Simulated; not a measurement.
# The stack of graphene under Cl-CC-Cl chair, shifted by two thirds of the diagonal under a gate

How does the stack of graphene under Cl-CC-Cl chair, shifted by two thirds of the diagonal take up charge from its gate?

Program: an electronic-structure code. Level of theory: plane-wave DFT, PBE-D3(BJ), built-in PAW. Results are calculated unless marked as measured.

This is a report of a sequence of runs, with most program output left out.

### Step 1. Starting point

The cell holds 6 atoms: 4 C and 2 Cl. Its edges and angles: a = 2.487 Å, b = 2.487 Å, c = 45.592 Å, α = 90.0°, β = 90.0°, γ = 120.0°. Regions: layer 1: graphene, 2 atoms (2 C); layer 2: Cl-CC-Cl chair, 4 atoms (2 Cl and 2 C). Vacuum lies along c.

### Step 2. Relaxation

The starting cell is a guess, so the in-plane lattice and the atoms are relaxed first, with the slab cut off from its images along the normal.

The input, input.yaml:

```yaml
crystal:
  lattice:
    - [2.4875, 0.0, 0.0]
    - [-1.24375, 2.1542381919, 0.0]
    - [0.0, 0.0, 45.591666668]
  atoms:
    - { symbol: C, position: [0.6666666667, 0.3333333333, 0.4200329007] }
    - { symbol: C, position: [0.3333333333, 0.6666666667, 0.4200329007] }
    - { symbol: Cl, position: [0.3333333333, 0.6666666667, 0.490769512] }
    - { symbol: C, position: [0.3333333333, 0.6666666667, 0.5298117346] }
    - { symbol: C, position: [0.0, 0.0, 0.5409248766] }
    - { symbol: Cl, position: [0.0, 0.0, 0.5799670993] }
  periodic: [true, true, false]
kpoints:
  mp_grid: { grid: [18, 18, 1] }
hamiltonian:
  xc: pbe
  dispersion: d3bj
scf:
  occupations: { method: fermi_dirac, width: 0.05 }
  convergence: { dr2_threshold: 1.0e-09 }
relax:
  f_tol: 0.004
  max_steps: 90
  cell: {}
output:
  write_potential: true
  write_density: true
  volumetric_format: npy
```

On the command line:

```sh
> dft run input.yaml --threads 4 --pin off --max-ram 12288MiB --backend cpu --events-out ev --progress --plain --runs-dir out
```

The job ended after 73 s (4 threads of Arm Neoverse V1, shared host; peak memory 0.64 GiB).

The steps of the relaxation:

| step | energy less that of the first step (eV) | largest force component (eV/Å) | volume (Å³) |
| --- | --- | --- | --- |
| 1 | 0.0000 | 2.2125 | 244.31 |
| 2 | -1.0113 | 0.5707 | 264.49 |
| 3 | -1.2133 | 0.4817 | 276.70 |
| 4 | -1.2301 | 0.5398 | 280.31 |
| 5 | -1.2640 | 0.1932 | 284.15 |
| 6 | -1.2667 | 0.0826 | 284.02 |
| 7 | -1.2671 | 0.0021 | 283.75 |
| 8 | -1.2671 | 0.0030 | 283.80 |
| 9* | -1.3168 | 0.0134 | 283.80 |
| 10 | -1.3172 | 0.0185 | 285.11 |
| 11 | -1.3173 | 0.0040 | 285.05 |
| 12 | -1.3173 | 0.0003 | 285.05 |
| 13* | -1.3179 | 0.0003 | 285.05 |

Relaxation steps marked * repeat the geometry before them on a plane-wave basis chosen anew for their cell, so energy and pressure can jump there.

Forces are held to the 6 operations that the run works with; a distortion that breaks them can't arise in this run.

| cell as run | before | after | change |
| --- | --- | --- | --- |
| a (Å) | 2.487 | 2.687 | +8.0 % |
| b (Å) | 2.487 | 2.687 | +8.0 % |

The atoms that moved most (Å, along periodic axes as changes of fractional coordinates times the final cell, across vacuum about the mean position):

| atom | dx | dy | dz | length |
| --- | --- | --- | --- | --- |
| Cl6 | 0.000 | 0.000 | -0.056 | 0.056 |
| C2 | 0.000 | 0.000 | 0.045 | 0.045 |
| C1 | 0.000 | 0.000 | 0.045 | 0.045 |
| C5 | 0.000 | 0.000 | -0.033 | 0.033 |
| C4 | 0.000 | 0.000 | -0.015 | 0.015 |
| Cl3 | 0.000 | 0.000 | 0.014 | 0.014 |

The relaxed structure:

```cif
data_structure
_symmetry_space_group_name_H-M 'P 1'
_symmetry_Int_Tables_number 1
_cell_length_a 2.6869
_cell_length_b 2.6869
_cell_length_c 45.5917
_cell_angle_alpha 90.000
_cell_angle_beta 90.000
_cell_angle_gamma 120.000
_cell_volume 285.05
loop_
_atom_site_label
_atom_site_type_symbol
_atom_site_fract_x
_atom_site_fract_y
_atom_site_fract_z
_atom_site_occupancy
C1 C 0.66667 0.33333 0.42102 1
C2 C 0.33333 0.66667 0.42103 1
Cl3 Cl 0.33333 0.66667 0.49107 1
C4 C 0.33333 0.66667 0.52948 1
C5 C 0.00000 0.00000 0.54021 1
Cl6 Cl 0.00000 0.00000 0.57874 1
```

This step gave:

| Item | Value |
| --- | --- |
| energy at zero smearing | -3159.1705 eV |

The lattice constant a goes from 2.487 to 2.687 Å.

### Step 3. Gated layer, added electrons 0, start network

The slab is cut off from its images along the normal. A charged sheet stands for each gate, the layer takes the opposite charge, and a barrier ahead of the sheet keeps electrons from leaking to it. The uncharged case sets the zero; a dense mesh is needed because few carriers fill a small part of the zone.

The cell differs from the one that the last finished run ended in (c 45.592 → 44.490 Å).

The input, input.yaml:

```yaml
crystal:
  lattice:
    - [2.6868951133, 0.0, 0.0]
    - [-1.3434475566, 2.3269194254, 0.0]
    - [0.0, 0.0, 44.490489245]
  atoms:
    - { symbol: C, position: [0.6666666667, 0.3333333333, 0.4191907151] }
    - { symbol: C, position: [0.3333333333, 0.6666666667, 0.4191938192] }
    - { symbol: Cl, position: [0.3333333333, 0.6666666667, 0.4909728134] }
    - { symbol: C, position: [0.3333333333, 0.6666666667, 0.5303274908] }
    - { symbol: C, position: [0.0, 0.0, 0.5413242944] }
    - { symbol: Cl, position: [0.0, 0.0, 0.5808092849] }
  periodic: [true, true, false]
  symmetry: { detect: true }
kpoints:
  mp_grid: { grid: [114, 114, 1] }
  band_path:
    path: [[0, 0, 0], [0.5, 0, 0], [0.33333333, 0.33333333, 0], [0, 0, 0]]
    npoints: 16
hamiltonian:
  xc: pbe
  dispersion: d3bj
scf:
  occupations: { method: fermi_dirac, width: 0.02585 }
  convergence: { dr2_threshold: 1.0e-10 }
output:
  forces: true
  eigenvalues: true
  dos: { projected: true, e_range: [-3, 3], de: 0.01 }
  write_potential: true
  write_density: true
  volumetric_format: npy
  elf: true
external_charges:
  - { charge: 0, barrier: 10, axis: 3, height: 28.34, sigma: 0.25 }
```

The job ended after 5 min (4 threads; peak memory 4.9 GiB).

This step gave:

- energy at zero smearing: -3159.1618 eV
- potential beyond the upper barrier and gate, less the barrier, from the Fermi level: 2.429 eV

Running mean over a fixed 2.5 Å (it still follows the layers) of the planar mean; beyond a gate it holds the 10 eV model barrier. Electron's electrostatic potential energy less the Fermi level against z:

z (Å), electron's electrostatic potential energy less the Fermi level (eV) and a bar from the least value:
```
        4        4.3 ###################
        6        4.3 ###################
        8        4.3 ###################
       10        4.3 ###################
       12        4.3 ###################
       14        4.3 ###################
       16        4.2 ###################
       18       -6.6 #####
       20       -2.2 ###########
       22       -7.2 ####
       24      -10.6 
       26       -6.3 ######
       28        5.8 #####################
       30       12.4 ##############################
       32       12.4 ##############################
       34       12.4 ##############################
       36       12.4 ##############################
       38       12.4 ##############################
       40       12.4 ##############################
```

The density of states has structure finer than the step of the table below, so its rows give means over 0.1 eV, whole bins alone (the curve runs from -3 to 1.99 eV). Peaks (eV: height): -2.62: 2.79, -1.72: 2.21, 0.71: 1.46, 1.72: 2.03, 1.90: 1.86.

The density of states by energy, zero at the Fermi level; means over each step:

| energy (eV) | density of states (states/eV a cell) |
| --- | --- |
| -2.9 | 1.71 |
| -2.8 | 1.84 |
| -2.7 | 2.09 |
| -2.6 | 2.46 |
| -2.5 | 1.92 |
| -2.4 | 1.79 |
| -2.3 | 1.66 |
| -2.2 | 1.59 |
| -2.1 | 1.55 |
| -2.0 | 1.53 |
| -1.9 | 1.55 |
| -1.8 | 1.64 |
| -1.7 | 1.82 |
| -1.6 | 1.48 |
| -1.5 | 1.34 |
| -1.4 | 1.25 |
| -1.3 | 1.18 |
| -1.2 | 1.12 |
| -1.1 | 1.08 |
| -1.0 | 1.07 |
| -0.9 | 0.671 |
| -0.8 | 0.509 |
| -0.7 | 0.477 |
| -0.6 | 0.475 |
| -0.5 | 0.476 |
| -0.4 | 0.480 |
| -0.3 | 0.487 |
| -0.2 | 0.496 |
| -0.1 | 0.508 |
| 0.0 | 0.522 |
| 0.1 | 0.512 |
| 0.2 | 0.313 |
| 0.3 | 0.560 |
| 0.4 | 0.653 |
| 0.5 | 0.748 |
| 0.6 | 0.887 |
| 0.7 | 1.25 |
| 0.8 | 1.10 |
| 0.9 | 0.974 |
| 1.0 | 0.922 |
| 1.1 | 0.894 |
| 1.2 | 0.880 |
| 1.3 | 0.875 |
| 1.4 | 0.879 |
| 1.5 | 0.899 |
| 1.6 | 0.954 |
| 1.7 | 1.39 |
| 1.8 | 1.28 |
| 1.9 | 1.61 |

Projected DOS per atom over height of the atomic layer and energy from the Fermi level. Layers: C2 Cl C C Cl from below.

Ten even steps from '_' (0.010 states/eV) to '@' (0.744 states/eV), each cell a mean:
```
....--++::
::..::--::
::..__....
::..__....
--..__....
==..__....
::..____..
..________
__::____..
__::____..
__::____::
__--____::
__--____--
__**____++
__**____**
__##____##
..@@____%%
..##____##
::##____##
--##____%%
==%%____@@
--##____##
```
Columns: height of the atomic layer (Å) from 18.7 to 25.8 (not evenly spaced); rows upwards: energy from the Fermi level (eV) from -2.98 to 1.97.

The electronic bands at the labelled points (eV, zero at the Fermi level):

| point | band 12 | band 13 | band 14 | band 15 | band 16 | band 17 | band 18 | band 19 |
| --- | --- | --- | --- | --- | --- | --- | --- | --- |
| Γ | -0.92 | -0.92 | 0.14 | 0.14 | 0.20 | 2.89 | 3.35 | 3.78 |
| halfway | -4.64 | -3.98 | -1.82 | -0.90 | 1.33 | 2.27 | 3.53 | 4.92 |
| M | -6.36 | -2.63 | -2.60 | -1.72 | 0.72 | 1.90 | 2.61 | 2.90 |
| halfway | -6.68 | -4.36 | -3.57 | -2.13 | 0.48 | 2.87 | 3.14 | 4.36 |
| K | -5.90 | -5.84 | -5.80 | -0.74 | -0.72 | 3.20 | 3.48 | 4.30 |
| halfway | -4.69 | -4.62 | -2.70 | -2.06 | 1.70 | 2.88 | 4.24 | 4.61 |
| Γ | -0.92 | -0.92 | 0.14 | 0.14 | 0.20 | 2.89 | 3.35 | 3.78 |

Force by atom:

| atom | x (eV/Å) | y (eV/Å) | z (eV/Å) | size |
| --- | --- | --- | --- | --- |
| C1 | 0.0000 | 0.0000 | 0.0004 | 0.0004 |
| C2 | 0.0000 | 0.0000 | -0.0005 | 0.0005 |
| Cl3 | 0.0000 | 0.0000 | 0.0143 | 0.0143 |
| C4 | 0.0000 | 0.0000 | -0.0153 | 0.0153 |
| C5 | 0.0000 | 0.0000 | 0.0173 | 0.0173 |
| Cl6 | 0.0000 | 0.0000 | -0.0555 | 0.0555 |

Electrostatic potential energy in the ca plane at fractional y = 0.667, with atoms of C and Cl within 0.2 Å of it. With pseudopotentials it is smooth inside the atoms' cores, unlike the true potential.

Values in eV, 5 rows by 16 columns, each cell a mean:
```
  1   1   1   1   1  -1  -9  -2   0  -3  -3  -8  -9 -16  -8  -1
  1   1   1   1   1  -1 -11  -3  -1 -12  -8 -11  -7 -10  -5  -1
  1   1   1   1   1  -3 -43  -8  -4 -43 -29 -45 -10  -3  -2  -1
  1   1   1   1   1  -4 -51 -11  -4 -49 -34 -53 -12  -2  -1  -1
  1   1   1   1   1  -1 -16  -3  -2 -21 -14 -18  -7  -7  -4  -1
```
Columns run along c (16.0 Å, from fractional 0.28 to 0.63 of the cell; values clipped at the 3rd and 97th percentile), rows up along a (2.7 Å). Atoms in or near the plane, at fractional coordinates: C at (0.42, 0.33), Cl at (0.49, 0.33), C at (0.53, 0.33).

Valence density in the ca plane at fractional y = 0.667, with atoms of C and Cl within 0.2 Å of it. It is the smooth field of the valence electrons, not physical close to the nuclei.

Ten even steps from '0' (0.0 e/Å³) to '9' (1.8 e/Å³), each cell a mean:
```
00000000000000001332100001111012332235531000
00000000000000001332100001111012332235531000
00000000000000002442100013542123431124420000
00000000000000013674100026996446731012110000
00000000000000014896200038558779841000000000
00000000000000014896200037458779841001100000
00000000000000013774100027996457731011110000
00000000000000002443100013553224431123320000
```
Columns run along c (16.0 Å, from fractional 0.28 to 0.63 of the cell), rows up along a (2.7 Å). Atoms in or near the plane, at fractional coordinates: C at (0.42, 0.33), Cl at (0.49, 0.33), C at (0.53, 0.33).

ELF in the ca plane at fractional y = 0.667, with atoms of C and Cl within 0.2 Å of it. It is the smooth field of the valence electrons, not physical close to the nuclei.

Values, 5 rows by 16 columns, each cell a mean:
```
0.00 0.00 0.00 0.00 0.02 0.26 0.54 0.32 0.04 0.27 0.15 0.43 0.42 0.78 0.73 0.10
0.00 0.00 0.00 0.00 0.03 0.35 0.70 0.41 0.16 0.72 0.45 0.60 0.39 0.67 0.59 0.06
0.00 0.00 0.00 0.00 0.05 0.50 0.54 0.53 0.31 0.76 0.70 0.51 0.31 0.20 0.15 0.01
0.00 0.00 0.00 0.00 0.06 0.52 0.38 0.53 0.32 0.66 0.70 0.38 0.29 0.12 0.09 0.01
0.00 0.00 0.00 0.00 0.03 0.39 0.74 0.46 0.23 0.84 0.58 0.67 0.38 0.54 0.46 0.04
```
Columns run along c (16.0 Å, from fractional 0.28 to 0.63 of the cell), rows up along a (2.7 Å). Atoms in or near the plane, at fractional coordinates: C at (0.42, 0.33), Cl at (0.49, 0.33), C at (0.53, 0.33).

There is no gap.

### Step 4. Gated layer, added electrons 0.5×10¹³ per cm²

input.yaml, as its differences from that of step 3:

```diff
@@ -14,2 +14,3 @@
   symmetry: { detect: true }
+total_charge: -0.003126
 kpoints:
@@ -28,3 +29,2 @@
   eigenvalues: true
-  dos: { projected: true, e_range: [-3, 3], de: 0.01 }
   write_potential: true
@@ -32,4 +32,4 @@
   volumetric_format: npy
-  elf: true
 external_charges:
   - { charge: 0, barrier: 10, axis: 3, height: 28.34, sigma: 0.25 }
+  - { charge: 0.003126, axis: 3, height: 29.84, sigma: 0.33 }
```

It took 4.8 min on 4 threads; peak memory 5 GiB; 19 min of CPU time.

Numbers from this step:

```yaml
energy_at_zero_smearing: -3159.1689 eV
potential_beyond_the_upper_barrier_and_gate_less_the_barrier_from_the_fermi_level: 2.133 eV
```

The electronic bands at the labelled points (eV, zero at the Fermi level):

| point | band 12 | band 13 | band 14 | band 15 | band 16 | band 17 | band 18 | band 19 |
| --- | --- | --- | --- | --- | --- | --- | --- | --- |
| Γ | -0.93 | -0.93 | 0.13 | 0.13 | 0.18 | 2.87 | 3.34 | 3.77 |
| halfway | -4.65 | -3.99 | -1.83 | -0.90 | 1.31 | 2.26 | 3.51 | 4.92 |
| M | -6.36 | -2.64 | -2.60 | -1.73 | 0.72 | 1.89 | 2.60 | 2.89 |
| halfway | -6.69 | -4.37 | -3.58 | -2.13 | 0.48 | 2.86 | 3.13 | 4.35 |
| K | -5.92 | -5.85 | -5.80 | -0.74 | -0.72 | 3.18 | 3.48 | 4.29 |
| halfway | -4.70 | -4.62 | -2.71 | -2.07 | 1.68 | 2.87 | 4.24 | 4.60 |
| Γ | -0.93 | -0.93 | 0.13 | 0.13 | 0.18 | 2.87 | 3.34 | 3.77 |

Against the uncharged case this takes +0.30 V.

### Step 5. Gated layer, added electrons -0.5×10¹³ per cm²

input.yaml, as its differences from that of step 4:

```diff
@@ -14,3 +14,3 @@
   symmetry: { detect: true }
-total_charge: -0.003126
+total_charge: 0.003126
 kpoints:
@@ -34,2 +34,2 @@
   - { charge: 0, barrier: 10, axis: 3, height: 28.34, sigma: 0.25 }
-  - { charge: 0.003126, axis: 3, height: 29.84, sigma: 0.33 }
+  - { charge: -0.003126, axis: 3, height: 29.84, sigma: 0.33 }
```

Elapsed: 4.7 min, on 4 threads; peak memory 4.9 GiB; 19 min of CPU time.

Electronic bands along the path, in eV, zero at the Fermi level:

| point | band 12 | band 13 | band 14 | band 15 | band 16 | band 17 | band 18 | band 19 |
| --- | --- | --- | --- | --- | --- | --- | --- | --- |
| Γ | -0.91 | -0.91 | 0.15 | 0.15 | 0.22 | 2.92 | 3.36 | 3.79 |
| halfway | -4.63 | -3.97 | -1.81 | -0.89 | 1.35 | 2.29 | 3.54 | 4.92 |
| M | -6.36 | -2.62 | -2.60 | -1.71 | 0.72 | 1.91 | 2.63 | 2.91 |
| halfway | -6.67 | -4.35 | -3.56 | -2.13 | 0.48 | 2.89 | 3.14 | 4.37 |
| K | -5.89 | -5.83 | -5.79 | -0.74 | -0.72 | 3.22 | 3.49 | 4.32 |
| halfway | -4.68 | -4.61 | -2.69 | -2.05 | 1.72 | 2.89 | 4.24 | 4.62 |
| Γ | -0.91 | -0.91 | 0.15 | 0.15 | 0.22 | 2.92 | 3.36 | 3.79 |

Against the uncharged case this takes -0.30 V.

### Step 6. Gated layer, added electrons 2×10¹³ per cm²

input.yaml, as its differences from that of step 5:

```diff
@@ -14,3 +14,3 @@
   symmetry: { detect: true }
-total_charge: 0.003126
+total_charge: -0.012504
 kpoints:
@@ -34,2 +34,2 @@
   - { charge: 0, barrier: 10, axis: 3, height: 28.34, sigma: 0.25 }
-  - { charge: -0.003126, axis: 3, height: 29.84, sigma: 0.33 }
+  - { charge: 0.012504, axis: 3, height: 29.84, sigma: 0.33 }
```

Wall time 4.9 min (4 threads); peak memory 5 GiB.

The electronic bands at the labelled points (eV, zero at the Fermi level):

| point | band 12 | band 13 | band 14 | band 15 | band 16 | band 17 | band 18 | band 19 |
| --- | --- | --- | --- | --- | --- | --- | --- | --- |
| Γ | -0.96 | -0.96 | 0.11 | 0.11 | 0.11 | 2.79 | 3.31 | 3.74 |
| halfway | -4.69 | -4.01 | -1.86 | -0.93 | 1.24 | 2.22 | 3.46 | 4.92 |
| M | -6.36 | -2.67 | -2.61 | -1.75 | 0.71 | 1.86 | 2.54 | 2.86 |
| halfway | -6.72 | -4.41 | -3.60 | -2.13 | 0.48 | 2.80 | 3.10 | 4.32 |
| K | -5.96 | -5.88 | -5.82 | -0.74 | -0.73 | 3.12 | 3.46 | 4.25 |
| halfway | -4.73 | -4.63 | -2.75 | -2.09 | 1.62 | 2.82 | 4.24 | 4.57 |
| Γ | -0.96 | -0.96 | 0.11 | 0.11 | 0.11 | 2.79 | 3.31 | 3.74 |

Against the uncharged case this takes +1.18 V.

### Step 7. Gated layer, added electrons -2×10¹³ per cm²

input.yaml, as its differences from that of step 6:

```diff
@@ -14,3 +14,3 @@
   symmetry: { detect: true }
-total_charge: -0.012504
+total_charge: 0.012504
 kpoints:
@@ -34,2 +34,2 @@
   - { charge: 0, barrier: 10, axis: 3, height: 28.34, sigma: 0.25 }
-  - { charge: 0.012504, axis: 3, height: 29.84, sigma: 0.33 }
+  - { charge: -0.012504, axis: 3, height: 29.84, sigma: 0.33 }
```

It took 4.7 min on 4 threads; peak memory 4.9 GiB.

Against the uncharged case this takes -1.19 V.

### Step 8. Gated layer, added electrons 6×10¹³ per cm²

input.yaml, as its differences from that of step 7:

```diff
@@ -14,3 +14,3 @@
   symmetry: { detect: true }
-total_charge: 0.012504
+total_charge: -0.037513
 kpoints:
@@ -29,2 +29,3 @@
   eigenvalues: true
+  dos: { projected: true, e_range: [-3, 3], de: 0.01 }
   write_potential: true
@@ -32,4 +33,5 @@
   volumetric_format: npy
+  elf: true
 external_charges:
   - { charge: 0, barrier: 10, axis: 3, height: 28.34, sigma: 0.25 }
-  - { charge: -0.012504, axis: 3, height: 29.84, sigma: 0.33 }
+  - { charge: 0.037513, axis: 3, height: 29.84, sigma: 0.33 }
```

Run time: 4.8 min. Hardware: 4 threads; peak memory 5 GiB; 19 min of CPU time.

Against the uncharged case this takes +3.46 V.

### Step 9. Gated layer, added electrons -6×10¹³ per cm²

input.yaml, as its differences from that of step 8:

```diff
@@ -14,3 +14,3 @@
   symmetry: { detect: true }
-total_charge: -0.037513
+total_charge: 0.037513
 kpoints:
@@ -36,2 +36,2 @@
   - { charge: 0, barrier: 10, axis: 3, height: 28.34, sigma: 0.25 }
-  - { charge: 0.037513, axis: 3, height: 29.84, sigma: 0.33 }
+  - { charge: -0.037513, axis: 3, height: 29.84, sigma: 0.33 }
```

The job ended after 4.8 min (4 threads; peak memory 4.9 GiB; 19 min of CPU time).

Against the uncharged case this takes -3.56 V.

### Step 10. The series together

This step: plane-wave DFT, PBE-D3(BJ), built-in PAW; charging by gates.

The potential behind each gate is read from every run and counted from the uncharged case.

Voltage on the gate against the layer's Fermi level, from the uncharged case. Gate voltage against added electrons:

| added electrons (10¹³ per cm²) | gate voltage (V) |
| --- | --- |
| -6.00 | -3.56 |
| -2.00 | -1.19 |
| -0.50 | -0.296 |
| 0.00 | 0 |
| 0.50 | 0.296 |
| 2.00 | 1.18 |
| 6.00 | 3.46 |

Charge step over voltage step between neighbouring densities. The total capacitance by added electrons:

| added electrons (10¹³ per cm²) | total capacitance (µF/cm²) |
| --- | --- |
| -4.00 | 2.70 |
| -1.25 | 2.70 |
| -0.25 | 2.70 |
| 0.25 | 2.71 |
| 1.25 | 2.71 |
| 4.00 | 2.82 |

Work function of the face away from the gate. The work function of the far face stays at 4.28 eV for added electrons from -6 to 6 × 1e13 /cm².

By hand: 10¹³ electrons per cm² are 0.001 e/Å², which by Gauss's law end a field of 0.181 V/Å. At 6×10¹³ holes per cm² the field towards a gate is 1.086 V/Å, which over the 4 Å from the outer atoms would drop 4.34 V; the run needs 3.56 V.

(Continued in part 2 of 2.)

[Logs are printed without paths, hosts, clocks, repeated set-up lines and the standing remarks that a program may print on its own settings, such as how far it seeks lower states.]

[Hosts, paths, dates, database ids (printed as entryN), source tags and the programs' standing remarks are cut or masked in the printed files.]

[Maps of the electrostatic potential energy from the program leave out the sawtooth potential of an applied field or a dipole correction, so their vacuum need not be flat; planar profiles and work functions include it.]

[The density of states shown here was stored with 400 of the rows of the run's finer table, so its peaks can read low, often by over a quarter, or be missed, and its means over a window can be off by a tenth or more.]
